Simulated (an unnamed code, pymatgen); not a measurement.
## What does GaAs2Pb look like in a diffractometer?

```cif
data_sample
_cell_length_a 4.21876
_cell_length_b 4.21876
_cell_length_c 6.38136
_cell_angle_alpha 90.0000
_cell_angle_beta 90.0000
_cell_angle_gamma 90.0000
_space_group_name_H-M_alt 'P-4m2'
_space_group_IT_number 115
loop_
_space_group_symop_operation_xyz
  'x,y,z'
  'y,-x,-z'
  '-x,-y,z'
  '-y,x,-z'
  '-x,y,z'
  '-y,-x,-z'
  'x,-y,z'
  'y,x,-z'
loop_
_atom_site_label
_atom_site_type_symbol
_atom_site_fract_x
_atom_site_fract_y
_atom_site_fract_z
_atom_site_occupancy
  Pb1 Pb 0.000000 0.000000 0.500000 1
  As1 As 0.000000 0.500000 0.20839 1
  Ga1 Ga 0.500000 0.500000 0.000000 1
```

A made-up structure: cell and coordinates come from a r2SCAN relaxation of a made-up starting structure.

Give the powder pattern for Cu Kα1 X-rays, λ = 1.54056 Å, 2θ from 0° to 50° (lines of intensity 2 or more; no thermal factor).

```csv
2θ (°),d (Å),I,hkl
13.866,6.3814,7.2,001
21.041,4.2188,12.8,100
25.286,3.5192,100.0,101
27.940,3.1907,4.0,002
29.928,2.9831,4.9,110
33.122,2.7024,14.7,111
35.238,2.5448,9.9,102
41.402,2.1791,46.7,112
42.461,2.1271,3.7,003
42.836,2.1094,23.4,200
47.851,1.8993,16.2,103
48.193,1.8867,3.2,210
```

The strongest lines are 101 at 25.29°, 112 at 41.40° and 200 at 42.84°. These are simulated lines (pymatgen; kinematic powder X-ray diffraction, neutral independent atoms without anomalous dispersion, Lorentz-polarisation factor of an unpolarised beam without monochromator).

Intensity goes as |F|² × multiplicity × Lorentz-polarisation factor, with F = Σ f exp(−B s²) × Σ exp 2πi(hx + ky + lz) over the elements, s = sin θ/λ (f in electrons):

| hkl | s (Å⁻¹) | Pb: f·T × phase sum | As: f·T × phase sum | Ga: f·T × phase sum | abs F | m | LP | I |
| --- | --- | --- | --- | --- | --- | --- | --- | --- |
| 101 | 0.142 | 74.30 × (-1.00) | 28.65 × (0.00+1.93i) | 27.09 × (-1.00) | 115.5 | 8 | 38.9 | 100.0 |
| 112 | 0.229 | 67.17 × (1.00) | 25.13 × (1.73) | 23.88 × (1.00) | 134.6 | 8 | 13.4 | 46.7 |
| 103 | 0.263 | 64.46 × (-1.00) | 23.92 × (0.00-1.42i) | 22.68 × (-1.00) | 93.5 | 8 | 9.6 | 16.3 |

For 101, |F| is 73 % of what all atoms in phase would give; for 103 it is 69 %.

Predict the lines for neutrons of λ = 1.494 Å, 5° to 60° (lines of intensity 0.5 or more), with isotropic B of 0.87 Å² (Pb), 1.2 Å² (As) and 1.17 Å² (Ga).

| 2θ (°) | d (Å) | I | hkl |
| --- | --- | --- | --- |
| 20.398 | 4.2188 | 0.8 | 100 |
| 24.510 | 3.5192 | 100.0 | 101 |
| 27.079 | 3.1907 | 1.3 | 002 |
| 29.003 | 2.9831 | 1.1 | 110 |
| 32.093 | 2.7024 | 4.1 | 111 |
| 34.140 | 2.5448 | 5.6 | 102 |
| 40.096 | 2.1791 | 66.6 | 112 |
| 41.119 | 2.1271 | 2.6 | 003 |
| 41.481 | 2.1094 | 35.1 | 200 |
| 46.319 | 1.8993 | 23.2 | 103 |
| 48.771 | 1.8093 | 50.3 | 211 |
| 50.241 | 1.7596 | 1.6 | 202 |
| 51.102 | 1.7319 | 2.5 | 113 |
| 54.771 | 1.6240 | 4.3 | 212 |
| 55.840 | 1.5953 | 5.9 | 004 |
| 59.833 | 1.4978 | 5.1 | 203 |

The strongest lines are 101 at 24.51°, 112 at 40.10° and 211 at 48.77°. These are simulated lines (pymatgen; kinematic powder neutron diffraction, constant wavelength, bound coherent scattering lengths of natural elements, Lorentz factor 1/(sin² θ cos θ), nuclear scattering alone).

Intensity goes as |F|² × multiplicity × Lorentz factor, with F = Σ b exp(−B s²) × Σ exp 2πi(hx + ky + lz) over the elements, s = sin θ/λ (b in fm):

| hkl | s (Å⁻¹) | Pb: b·T × phase sum | As: b·T × phase sum | Ga: b·T × phase sum | abs F | m | L | I |
| --- | --- | --- | --- | --- | --- | --- | --- | --- |
| 101 | 0.142 | 9.24 × (-1.00) | 6.42 × (0.00+1.93i) | 7.12 × (-1.00) | 20.5 | 8 | 22.7 | 100.0 |
| 202 | 0.284 | 8.77 × (1.00) | 5.97 × (-1.73) | 6.63 × (1.00) | 5.0 | 8 | 6.1 | 1.6 |
| 200 | 0.237 | 8.96 × (1.00) | 6.15 × (2.00) | 6.82 × (1.00) | 28.1 | 4 | 8.5 | 35.1 |

For 101, |F| is 70 % of what all atoms in phase would give; for 202 it is 18 %.

Scattering powers: Pb Z = 82, b = 9.405 fm, As Z = 33, b = 6.58 fm and Ga Z = 31, b = 7.288 fm.

Run times and hardware (GaAs2Pb), all on 4 threads of Arm Neoverse V1, shared host:

| program | run | level | atoms | k-mesh | cutoff | wall time |
| --- | --- | --- | --- | --- | --- | --- |
| pymatgen | X-ray powder pattern | – | – | – | – | 1.3 s |
| pymatgen | neutron powder pattern | – | – | – | – | 1.3 s |
| unnamed code | cell relaxation | r2SCAN | 4 | 6×6×5 | 500 eV | 43 s |

[Logs are printed without paths, hosts, clocks, repeated set-up lines and the standing remarks that a program may print on its own settings, such as how far it seeks lower states.]

[A formula made up here can match a known compound.]
